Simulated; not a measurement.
## 1T-HgI2 monolayer: dipole of the cell against applied field, fitted and tested on a withheld row

System: 1T-HgI2 monolayer, 2 I and 1 Hg in the cell. Cell as run: a = 4.188, b = 4.188, c = 21.487 Å, angles 90.0, 90.0, 120.0°, 3 atoms. From the study “1T-HgI2 monolayer in a perpendicular field”.

Method: plane-wave DFT, PBEsol-D3(BJ), built-in PAW; response to a field along the normal, atoms held. The program's warnings: xc potential rough in thin density. Semilocal functionals give gaps that are too small, and excitons are not included.

Computed values, one withheld:

```tsv
applied field (V/Å)	dipole of the cell (e·Å)
-0.2	-0.0947
-0.1	-0.0474
0	0.0000
0.1	?
0.2	0.0947
0.35	0.1658
```

**Question.** Fit the rows given and predict the dipole of the cell at applied field = 0.1 V/Å.

**Law.** In a weak field the induced dipole is proportional to the field, so the points should lie on a straight line whose intercept is the permanent dipole. In symbols, p = c0 + c1 F, with dipole of the cell in e·Å.

**Fit.** Least squares on 5 rows: the means are 0.05 for F and 0.02368 for the value; the sums about the means are Sxx = 0.2 and Sxy = 0.09473. So c1 = Sxy/Sxx = 0.47365 and c0 = 0.02368 − c1 × 0.05 = -2.5000e-6.

```tsv
applied field (V/Å)	computed	fit	computed − fit
-0.2	-0.0947	-0.09473	0.00003
-0.1	-0.0474	-0.04737	-0.00003
0	0.0000	0.00000	0.00000
0.2	0.0947	0.09473	-0.00003
0.35	0.1658	0.16578	0.00002
```

The slope, 0.474 e Å²/V, is the response of the cell; times 14.40 eV Å it is a polarisability volume α of 6.82 Å³. Over the cell's area of 15.19 Å², 4πα/A = 5.64 Å, which in a slab model is d (1 − 1/ε).

**Prediction.** At applied field = 0.1 V/Å the law predicts 0.04736 e·Å. The computed value is 0.0474 e·Å, within one unit of its last digit of the prediction. The row lies between fitted rows, so this is an interpolation. The miss is of the size of the rounding of the printed values.

Wall times in the study that this comes from, which may hold more runs than are used here (PBEsol-D3(BJ), HgI2, 3 atoms, k-mesh 18×18×1, cutoff 420 eV), all on 4 threads of Arm Neoverse V2, shared host:

| run | runs | wall time |
| --- | --- | --- |
| SCF, bands and DOS | 2 | 21 to 23 s each |
| SCF and bands | 4 | 19 to 21 s each |

[Logs are printed without paths, hosts, clocks, repeated set-up lines and the standing remarks that a program may print on its own settings, such as how far it seeks lower states.]

[Hosts, paths, dates, database ids (printed as entryN), source tags and the programs' standing remarks are cut or masked in the printed files.]

[Maps of the electrostatic potential energy from the program leave out the sawtooth potential of an applied field or a dipole correction, so their vacuum need not be flat; planar profiles and work functions include it.]
